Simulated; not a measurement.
# Graphene with a substitutional S in every 14 sites: bands and core levels, part 5 of 6

Wanted: the XPS lines and the band structure of graphene with a substitutional S in every 14 sites.

DFT, PBE, plane-wave PAW, default files, scalar-relativistic.

So far, gap on the k-mesh (eV): step 3 (relaxing the atoms) 1.13.

In doubt: the core-hole state may not be the lowest (step 5), which bears on core levels.

## (5) Core levels by total-energy differences

XPS shifts tell sites apart. Each chosen atom gets a core hole in a self-consistent pass of its own.

File input.yaml:

```yaml
crystal:
  lattice:
    - [6.1675, 2.1364846711, 0.0]
    - [-4.934, 4.2729693423, 0.0]
    - [0.0, 0.0, 14.6267906313]
  atoms:
    - { symbol: S_h, position: [0.4759575055, 0.0959854218, 0.5393445431], spin: 0.3 }
    - { symbol: C, position: [0.3796033249, 0.4749641195, 0.4792627997] }
    - { symbol: C, position: [0.0970373331, 0.6207400206, 0.4792972648] }
    - { symbol: C, position: [0.3335527411, 0.663158861, 0.4800654876], spin: 0.3 }
    - { symbol: C, position: [0.6799811497, 0.3516946362, 0.4844777965], spin: 0.3 }
    - { symbol: C, position: [0.04508718, 0.8085066047, 0.4759076755], spin: 0.3 }
    - { symbol: C_h, position: [0.7635492263, 0.9526979492, 0.4758597259], spin: 0.3 }
    - { symbol: C, position: [0.2202591337, 0.044386654, 0.4845114818], spin: 0.3 }
    - { symbol: C_h, position: [0.8093175039, 0.7626913399, 0.4686173245] }
    - { symbol: C, position: [0.6193014053, 0.5269184685, 0.4758697815], spin: 0.3 }
    - { symbol: C, position: [0.1855107622, 0.2384674724, 0.4800844933], spin: 0.3 }
    - { symbol: C, position: [0.9088266542, 0.3864882077, 0.4800896863], spin: 0.3 }
    - { symbol: C, position: [0.9512778918, 0.1924173536, 0.4793160078] }
    - { symbol: C_h, position: [0.5276527503, 0.8919888459, 0.4844555168], spin: 0.3 }
magnetization:
  spin_polarized: true
kpoints:
  mp_grid: { grid: [12, 12, 1] }
scf:
  occupations: { method: fermi_dirac, width: 0.03 }
  n_extra_bands: 12
hamiltonian:
  xc: pbe
  pseudopotentials: { kind: paw }
output:
  forces: true
  write_potential: true
  volumetric_format: []
  core_levels: { shells: { C_h: "1s", S_h: "2p" }, counted_from: conduction_bottom }
efield:
  axis: 3
  dipole_correction: true
```

On the command line:

```sh
dft run input.yaml --threads 4 --pin off --max-ram 12288MiB --backend cpu --events-out ev --progress --plain --runs-dir out
```

Numbers of over 12 decimals in the logs are rounded to 6 here.

Log:

```text
[...]
Crystal: 14 atoms, lattice volume = 539.655 Å³
Basis set: ecut = 420 eV, 10489 PW (Γ), exchange–correlation on 90×90×200 points (8 copies of the dense FFT grid, shifted against one another)
Bands: 41, of which v1, the nominal top of the filled ones, is band 29 counted from 1 (28 counted from 0)
Symmetry: 1 space group operations
k-points: 74 of 144 (time reversal used)
[...]
Starting moments: Σ|m| = 3 μB on 10 of 14 sites
[...]
SCF iter   1: F=—  HF=-4169.666762 eV  |F-HF|=—  |Δ(HF+E_count)|=         —  Δρ=3.74e-2 (↑2.99e-2 ↓3.74e-2)  dr2=2.62e1  dr2_m=3.48e-1  M=0.003 μB ∫|m|=0.338 μB  β_m=0.30  ethr=3.10e-3  p=0.000 e·Å  D=2.09e-10 V/Å  ΔV_dip=-0.00 eV  dr2_dipole=1.32e-1  V_vac-E_F(+/−)=7.35/7.35 eV  ⟨swp⟩=14.0  Hψ=43562  notcnv=0  defer=65
[...]
SCF iter  16: F=-4160.443920 eV  HF=-4160.443920 eV  |F-HF|=1.86e-10  |Δ(HF+E_count)|=  4.55e-10  Δρ=1.55e-7 (↑1.23e-7 ↓1.55e-7)  dr2=2.96e-10  dr2_m=5.28e-11  M=-0.000 μB ∫|m|=0.000 μB  ethr=1.00e-12  p=0.104 e·Å  D=3.48e-2 V/Å  ΔV_dip=-0.51 eV  dr2_dipole=6.24e-14  V_vac-E_F(+/−)=3.58/4.09 eV  ⟨swp⟩=5.0  Hψ=33144  notcnv=0
SCF 1 converged in 16 iterations: F = -4160.443920 eV  dr2 = 2.96e-10
[...]
── core hole 1/4: 2p of S_h 0 ──
── 2p of S_h 0: 165.526 eV over the cell without the hole, in 12 iterations ──
── core hole 2/4: 1s of C_h 6 ──
── 1s of C_h 6: 283.976 eV over the cell without the hole, in 12 iterations ──
── core hole 3/4: 1s of C_h 8 ──
── 1s of C_h 8: 283.773 eV over the cell without the hole, in 12 iterations ──
── core hole 4/4: 1s of C_h 13 ──
── 1s of C_h 13: 283.634 eV over the cell without the hole, in 11 iterations ──
SCF converged after 16 iterations
Magnetization: -0.0000 μB (29.0000 up, 29.0000 down)
Absolute magnetization: 0.0000 μB (∫|ρ↑−ρ↓|, with the PAW one-centre terms)
[...]
Per-site moments (μB) at R_I (Å): [(5.807591327671815e-7, 0.712088), (3.5130758701106577e-7, 0.578761), (3.5443042177028046e-7, 0.578786), (-1.462631999839259e-7, 0.575691), (-4.7266018620459836e-7, 0.573618), (3.892526280291241e-7, 0.573534), (3.892813977063184e-7, 0.573571), (-4.7134361432334087e-7, 0.573534), (-3.6828022769217536e-7, 0.584641), (3.8934516027039133e-7, 0.573618), (-1.4787361057730995e-7, 0.575681), (-1.4463983003819846e-7, 0.575668), (3.5203018983891017e-7, 0.578726), (-4.7354389936283503e-7, 0.573571)]
Free energy (F): -4160.443920 eV
[...]
Internal energy: -4160.443920 eV  (E = F + TS)
E sigma→0 (E₀):  -4160.443920 eV
Fermi energy:    -1.005244 eV
Dipole field:    D = 0.034805 V/Å  (p = 0.103800 e·Å, saw-weighted, corrected)
Work function:   Φ+ = 3.5831 eV   Φ− = 4.0922 eV
[...]
--- Forces (eV/Å), atoms counted from 1 ---
  atom   1  S_h     0.00221034     0.00417919     0.00169934
  atom   2  C      -0.00426645     0.00524287    -0.00087847
  atom   3  C      -0.00298583    -0.00351382    -0.00184443
  atom   4  C      -0.00350139     0.00561005    -0.00022747
  atom   5  C      -0.00222684     0.00498591     0.00352850
  atom   6  C       0.00505503    -0.01206752    -0.00336207
  atom   7  C_h     0.00138841     0.00280165     0.00325852
  atom   8  C      -0.00045553     0.00087828     0.00072442
  atom   9  C_h    -0.00351629    -0.00019277    -0.00092133
  atom  10  C      -0.00106128     0.00103353    -0.00172554
  atom  11  C       0.00990695     0.00176841     0.00305323
  atom  12  C      -0.00046831    -0.00380122     0.00150274
  atom  13  C       0.00398794    -0.00340595    -0.00799766
  atom  14  C_h    -0.00407257    -0.00351754     0.00319019
  max |Σ_I F_I| component: 5.82e-6 eV/Å
--- Band table (eV; the first three rows and the last of 148) ---
  k-point 0 ↑: bands = [... 25 lower, -5.2035, -4.2649, -4.2644, -1.6997, 1.1137, 1.1146, 1.7762, 2.3780, ... 8 higher]
  k-point 1 ↑: bands = [... 25 lower, -4.9016, -4.3102, -4.2628, -1.6954, 0.9947, 1.0549, 1.8144, 2.0149, ... 8 higher]
  k-point 2 ↑: bands = [... 25 lower, -4.7502, -4.2734, -4.1500, -1.6868, 0.6720, 0.9009, 1.6534, 1.9254, ... 8 higher]
  k-point 73 ↓: bands = [... 25 lower, -4.8484, -3.5530, -3.0553, -1.6639, -0.3477, -0.1005, 1.1301, 2.2485, ... 8 higher]
--- Core levels from the conduction bottom, as differences alone (as output.core_levels.counted_from types it; a hole's nearest image at 6.5 Å) ---
  atom         alike  shell      binding/eV   shift/eV difference/eV images/eV   SCF
  S_h 0            1     2p               –     +0.000       165.526         –    12
  C_h 6            1     1s               –     +0.000       283.976         –    12
  C_h 8            1     1s               –     -0.204       283.773         –    12
  C_h 13           1     1s               –     -0.342       283.634         –    11
  the dataset of S_h with a 2p hole: scattering error 0.001 eV (0.001 eV in the local channel); free atom: scalar-relativistic, large and small components
  the two lines of S_h's 2p: 2p1/2 +0.804 eV and 2p3/2 -0.402 eV off its levels, 1 : 2 in strength
  the dataset of C_h with a 1s hole: scattering error 0.003 eV (0.001 eV in the local channel); free atom: scalar-relativistic, large and small components
  S_h 0 2p: seeded_moment_not_kept, stability_check_not_made
  C_h 6 1s: seeded_moment_not_kept, stability_check_not_made
  C_h 8 1s: seeded_moment_not_kept, stability_check_not_made
  C_h 13 1s: seeded_moment_not_kept, stability_check_not_made
```

It took 14 min on 4 threads of Arm Neoverse V1, shared host; peak memory 2.6 GiB; 57 min of CPU time.

Levels are total-energy differences with one electron taken from the core. The electron stays in the lowest empty state, so these are excitation energies, not binding energies. The hole's nearest image is 6.5 Å away.

```
atom      region  shell  level (eV)  shift (eV)  potential at nucleus, shift (V)     j lines (eV)                                            doubts
  S1      centre     2p      165.53           -                            +0.00  166.33 / 165.12  seeded moment not kept, stability check not made
  C7  next shell     1s      283.98       +0.34                            +0.10                -  seeded moment not kept, stability check not made
  C9         far     1s      283.77       +0.14                            -0.02                -  seeded moment not kept, stability check not made
 C14      centre     1s      283.63       +0.00                            +0.00                -  seeded moment not kept, stability check not made
```

Levels of p, d and f shells are means over their two j lines, weighted by degeneracy; the splitting comes from the atom's own solve. Shifts count from the last listed atom of each element. With the electron kept in the cell, its attraction to the hole differs by site and enters these shifts. A higher potential at the nucleus binds core electrons more tightly, so that column is a rough initial-state shift.

The C 1s lines of the listed atoms alone (other atoms of the cell aren't counted), as Gaussians 0.5 eV wide, no depth weighting. Intensity against C 1s level; read off at these points:

C 1s level (eV), intensity (%) and a bar:
```
    282.6          0 
    282.8          0 
    283.0          1 
    283.2          6 ##
    283.4         32 ##########
    283.6         78 ########################
    283.8        100 ##############################
    284.0         73 ######################
    284.2         30 #########
    284.4          6 ##
    284.6          1 
    284.8          0 
    285.0          0
```

No moment survives the cycle: this start ends non-magnetic.

## (6) Density and potential on the grid

The density, the localisation function and the potential are written on the grid, to look at the bonding.

File input.yaml:

```yaml
crystal:
  lattice:
    - [6.1675, 2.1364846711, 0.0]
    - [-4.934, 4.2729693423, 0.0]
    - [0.0, 0.0, 14.6267906313]
  atoms:
    - { symbol: S, position: [0.4759575055, 0.0959854218, 0.5393445431], spin: 0.3 }
    - { symbol: C, position: [0.3796033249, 0.4749641195, 0.4792627997] }
    - { symbol: C, position: [0.0970373331, 0.6207400206, 0.4792972648] }
    - { symbol: C, position: [0.3335527411, 0.663158861, 0.4800654876], spin: 0.3 }
    - { symbol: C, position: [0.6799811497, 0.3516946362, 0.4844777965], spin: 0.3 }
    - { symbol: C, position: [0.04508718, 0.8085066047, 0.4759076755], spin: 0.3 }
    - { symbol: C, position: [0.7635492263, 0.9526979492, 0.4758597259], spin: 0.3 }
    - { symbol: C, position: [0.2202591337, 0.044386654, 0.4845114818], spin: 0.3 }
    - { symbol: C, position: [0.8093175039, 0.7626913399, 0.4686173245] }
    - { symbol: C, position: [0.6193014053, 0.5269184685, 0.4758697815], spin: 0.3 }
    - { symbol: C, position: [0.1855107622, 0.2384674724, 0.4800844933], spin: 0.3 }
    - { symbol: C, position: [0.9088266542, 0.3864882077, 0.4800896863], spin: 0.3 }
    - { symbol: C, position: [0.9512778918, 0.1924173536, 0.4793160078] }
    - { symbol: C, position: [0.5276527503, 0.8919888459, 0.4844555168], spin: 0.3 }
magnetization:
  spin_polarized: true
kpoints:
  mp_grid: { grid: [12, 12, 1] }
scf:
  occupations: { method: fermi_dirac, width: 0.03 }
  n_extra_bands: 12
hamiltonian:
  xc: pbe
  pseudopotentials: { kind: paw }
output:
  forces: true
  write_density: true
  write_potential: true
  elf: true
  volumetric_format: npy
efield:
  axis: 3
  dipole_correction: true
```

Log:

```text
[...]
Crystal: 14 atoms, lattice volume = 539.655 Å³
Basis set: ecut = 420 eV, 10489 PW (Γ), exchange–correlation on 90×90×200 points (8 copies of the dense FFT grid, shifted against one another)
Bands: 41, of which v1, the nominal top of the filled ones, is band 29 counted from 1 (28 counted from 0)
Symmetry: 1 space group operations
k-points: 74 of 144 (time reversal used)
[...]
Starting moments: Σ|m| = 3 μB on 10 of 14 sites
[...]
SCF iter   1: F=—  HF=-4169.666762 eV  |F-HF|=—  |Δ(HF+E_count)|=         —  Δρ=3.74e-2 (↑2.99e-2 ↓3.74e-2)  dr2=2.62e1  dr2_m=3.48e-1  M=0.003 μB ∫|m|=0.338 μB  β_m=0.30  ethr=3.10e-3  p=0.000 e·Å  D=2.09e-10 V/Å  ΔV_dip=-0.00 eV  dr2_dipole=1.32e-1  V_vac-E_F(+/−)=7.35/7.35 eV  ⟨swp⟩=14.0  Hψ=43562  notcnv=0  defer=65
[...]
SCF iter  16: F=-4160.443920 eV  HF=-4160.443920 eV  |F-HF|=1.86e-10  |Δ(HF+E_count)|=  4.55e-10  Δρ=1.55e-7 (↑1.23e-7 ↓1.55e-7)  dr2=2.96e-10  dr2_m=5.28e-11  M=-0.000 μB ∫|m|=0.000 μB  ethr=1.00e-12  p=0.104 e·Å  D=3.48e-2 V/Å  ΔV_dip=-0.51 eV  dr2_dipole=6.24e-14  V_vac-E_F(+/−)=3.58/4.09 eV  ⟨swp⟩=5.0  Hψ=33144  notcnv=0
SCF 1 converged in 16 iterations: F = -4160.443920 eV  dr2 = 2.96e-10
[...]
SCF converged after 16 iterations
Magnetization: -0.0000 μB (29.0000 up, 29.0000 down)
Absolute magnetization: 0.0000 μB (∫|ρ↑−ρ↓|, with the PAW one-centre terms)
[...]
Per-site moments (μB) at R_I (Å): [(5.807591327671815e-7, 0.712088), (3.5130758701106577e-7, 0.578761), (3.5443042177028046e-7, 0.578786), (-1.462631999839259e-7, 0.575691), (-4.7266018620459836e-7, 0.573618), (3.892526280291241e-7, 0.573534), (3.892813977063184e-7, 0.573571), (-4.7134361432334087e-7, 0.573534), (-3.6828022769217536e-7, 0.584641), (3.8934516027039133e-7, 0.573618), (-1.4787361057730995e-7, 0.575681), (-1.4463983003819846e-7, 0.575668), (3.5203018983891017e-7, 0.578726), (-4.7354389936283503e-7, 0.573571)]
Free energy (F): -4160.443920 eV
[...]
Internal energy: -4160.443920 eV  (E = F + TS)
E sigma→0 (E₀):  -4160.443920 eV
Fermi energy:    -1.005244 eV
Dipole field:    D = 0.034805 V/Å  (p = 0.103800 e·Å, saw-weighted, corrected)
Work function:   Φ+ = 3.5831 eV   Φ− = 4.0922 eV
[...]
--- Forces (eV/Å), atoms counted from 1 ---
  atom   1  S      0.00221034     0.00417919     0.00169934
  atom   2  C     -0.00426645     0.00524287    -0.00087847
  atom   3  C     -0.00298583    -0.00351382    -0.00184443
  atom   4  C     -0.00350139     0.00561005    -0.00022747
  atom   5  C     -0.00222684     0.00498591     0.00352850
  atom   6  C      0.00505503    -0.01206752    -0.00336207
  atom   7  C      0.00138841     0.00280165     0.00325852
  atom   8  C     -0.00045553     0.00087828     0.00072442
  atom   9  C     -0.00351629    -0.00019277    -0.00092133
  atom  10  C     -0.00106128     0.00103353    -0.00172554
  atom  11  C      0.00990695     0.00176841     0.00305323
  atom  12  C     -0.00046831    -0.00380122     0.00150274
  atom  13  C      0.00398794    -0.00340595    -0.00799766
  atom  14  C     -0.00407257    -0.00351754     0.00319019
  max |Σ_I F_I| component: 5.82e-6 eV/Å
--- Band table (eV; the first three rows and the last of 148) ---
  k-point 0 ↑: bands = [... 25 lower, -5.2035, -4.2649, -4.2644, -1.6997, 1.1137, 1.1146, 1.7762, 2.3780, ... 8 higher]
  k-point 1 ↑: bands = [... 25 lower, -4.9016, -4.3102, -4.2628, -1.6954, 0.9947, 1.0549, 1.8144, 2.0149, ... 8 higher]
  k-point 2 ↑: bands = [... 25 lower, -4.7502, -4.2734, -4.1500, -1.6868, 0.6720, 0.9009, 1.6534, 1.9254, ... 8 higher]
  k-point 73 ↓: bands = [... 25 lower, -4.8484, -3.5530, -3.0553, -1.6639, -0.3477, -0.1005, 1.1301, 2.2485, ... 8 higher]
```

It took 3.9 min on 4 threads; peak memory 2.4 GiB.

Valence density in the ca plane at fractional y = 0.352, with atoms of C within 0.2 Å of it. It is the smooth field of the valence electrons, not physical close to the nuclei.

Values in e/Å³, 10 rows by 16 columns, each cell a mean:
```
0.0 0.0 0.0 0.0 0.0 0.0 0.2 1.4 0.8 0.0 0.0 0.0 0.0 0.0 0.0 0.0
0.0 0.0 0.0 0.0 0.0 0.0 0.2 1.4 0.8 0.0 0.0 0.0 0.0 0.0 0.0 0.0
0.0 0.0 0.0 0.0 0.0 0.0 0.2 1.5 1.0 0.1 0.0 0.0 0.0 0.0 0.0 0.0
0.0 0.0 0.0 0.0 0.0 0.0 0.2 1.3 0.9 0.1 0.0 0.0 0.0 0.0 0.0 0.0
0.0 0.0 0.0 0.0 0.0 0.0 0.1 0.5 0.3 0.1 0.0 0.0 0.0 0.0 0.0 0.0
0.0 0.0 0.0 0.0 0.0 0.0 0.1 0.3 0.2 0.0 0.0 0.0 0.0 0.0 0.0 0.0
0.0 0.0 0.0 0.0 0.0 0.0 0.1 1.0 0.5 0.0 0.0 0.0 0.0 0.0 0.0 0.0
0.0 0.0 0.0 0.0 0.0 0.0 0.1 1.1 0.6 0.0 0.0 0.0 0.0 0.0 0.0 0.0
0.0 0.0 0.0 0.0 0.0 0.0 0.1 0.4 0.2 0.0 0.0 0.0 0.0 0.0 0.0 0.0
0.0 0.0 0.0 0.0 0.0 0.0 0.1 0.6 0.3 0.0 0.0 0.0 0.0 0.0 0.0 0.0
```
Columns run along c (14.6 Å), rows up along a (6.5 Å). Atoms in or near the plane, at fractional coordinates: C at (0.48, 0.68), C at (0.48, 0.91).

Electrostatic potential energy in the ca plane at fractional y = 0.352, with atoms of C within 0.2 Å of it. With pseudopotentials it is smooth inside the atoms' cores, unlike the true potential.

Values in eV, 10 rows by 16 columns, each cell a mean:
```
  3   3   3   3   3   3   0 -17 -10   2   3   3   3   3   3   3
  3   3   3   3   3   3   0 -16 -10   2   3   3   3   3   3   3
  3   3   3   3   3   3   1 -16 -12   1   2   3   3   3   3   3
  3   3   3   3   3   3   1 -16 -13   1   2   3   3   3   3   3
  3   3   3   3   3   3   2  -5  -4   1   2   3   3   3   3   3
  3   3   3   3   3   3   2  -3  -1   2   2   3   3   3   3   3
  3   3   3   3   3   3   1 -11  -5   2   3   3   3   3   3   3
  3   3   3   3   3   3   1 -13  -6   2   3   3   3   3   3   3
  3   3   3   3   3   3   2  -4  -1   2   3   3   3   3   3   3
  3   3   3   3   3   3   2  -6  -2   2   3   3   3   3   3   3
```
Columns run along c (14.6 Å; values clipped at the 3rd and 97th percentile), rows up along a (6.5 Å). Atoms in or near the plane, at fractional coordinates: C at (0.48, 0.68), C at (0.48, 0.91).

ELF in the ca plane at fractional y = 0.352, with atoms of C within 0.2 Å of it. It is the smooth field of the valence electrons, not physical close to the nuclei.

Ten even steps from '0' (0.00) to '9' (0.91), each cell a mean:
```
00000000000000013677776310000000000000000
00000000000000013663366310000000000000000
00000000000000013676676300000000000000000
00000000000000014789986300000000000000000
00000000000000025787676300000000000000000
00000000000000036872156310000000000000000
00000000000000025786465210000000000000000
00000000000000013577653100000000000000000
00000000000000001233321000000000000000000
00000000000000000122210000000000000000000
00000000000000001234331000000000000000000
00000000000000002577764200000000000000000
00000000000000013699986310000000000000000
00000000000000002578875210000000000000000
00000000000000001345543100000000000000000
00000000000000000123321000000000000000000
00000000000000000123321000000000000000000
00000000000000001467763100000000000000000
```
Columns run along c (14.6 Å), rows up along a (6.5 Å). Atoms in or near the plane, at fractional coordinates: C at (0.48, 0.68), C at (0.48, 0.91).

(Part 5 of 6 ends here.)

[Logs are printed without paths, hosts, clocks, repeated set-up lines and the standing remarks that a program may print on its own settings, such as how far it seeks lower states.]

[Hosts, paths, dates, database ids (printed as entryN), source tags and the programs' standing remarks are cut or masked in the printed files.]

[Maps of the electrostatic potential energy from the program leave out the sawtooth potential of an applied field or a dipole correction, so their vacuum need not be flat; work functions include it.]
